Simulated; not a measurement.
# Gate voltage at the highest density: 1T-HfTe2 monolayer

A layer charged from two gates alike needs a voltage that grows with the carrier density; the slope is e over the total capacitance.

Set-up. Plane waves with PAW datasets (the program's set soft_2), PBE-D3(BJ); isolated slab, charged sheets 5 Å from the outer atoms behind model barriers, atoms held, Fermi-Dirac smearing of 0.02585 eV. The voltage is that of the gates (their mean) against the layer's Fermi level, from the uncharged case, which has no gap over 0.05 eV.

| run | added electrons (10¹³ per cm²) | gate voltage (V) |
| --- | --- | --- |
| run 1 | 1.00 | 0.35 |
| run 2 | 3.00 | 1.05 |
| run 3 | 6.00 | 2.10 |
| run 4 | 10.00 | ? |

**Question.** What value belongs in the row marked “?”, and how far can the other rows tell?

A least-squares line through the 3 rows shown has slope 0.3500 and intercept 0.0000; no row lies more than 0.01 V off it. The capacitance is 1.602/0.3500 = 4.58 µF/cm², against 3.54 µF/cm² for plates 5 Å apart in vacuum on both sides; it is the larger, as where the added charge has its centre outside the outer atoms (not examined here). At 10.00 it gives 0.3500 × 10.00 + 0.0000 = 3.50 V, beyond the rows fitted. Rounding and scatter of the rows alone allow about ±0.013 V there.

The run itself gives 3.47 V: a miss of −0.03 V, or 0.9 % of the value. The capacitance rises a little towards the highest density.

**Limits.** The gates are model sheets, not atoms, and low densities sample few k-points. Spin-orbit coupling is left out, which changes the bands of elements this heavy.

Wall times in the study that this comes from, which may hold more runs than are used here (PBE-D3(BJ), HfTe2, 3 atoms, cutoff 420 eV), all on 4 threads of Arm Neoverse V2, shared host:

| run | charge | k-mesh | wall time |
| --- | --- | --- | --- |
| cell relaxation | 0 | 12×12×1 | 34 s |
| SCF, bands and DOS | 0 | 42×42×1 | 1.7 min |
| SCF | -0.013204 | 42×42×1 | 1.8 min |
| SCF | -0.039612 | 42×42×1 | 1.7 min |
| SCF | -0.079226 | 42×42×1 | 1.8 min |
| SCF | -0.132042 | 42×42×1 | 1.7 min |
| SCF | +0.013204 | 42×42×1 | 1.7 min |
| SCF | +0.039612 | 42×42×1 | 1.7 min |
| SCF, bands and DOS | +0.079226 | 42×42×1 | 2.1 min |
| SCF, bands and DOS | +0.132042 | 42×42×1 | 2 min |
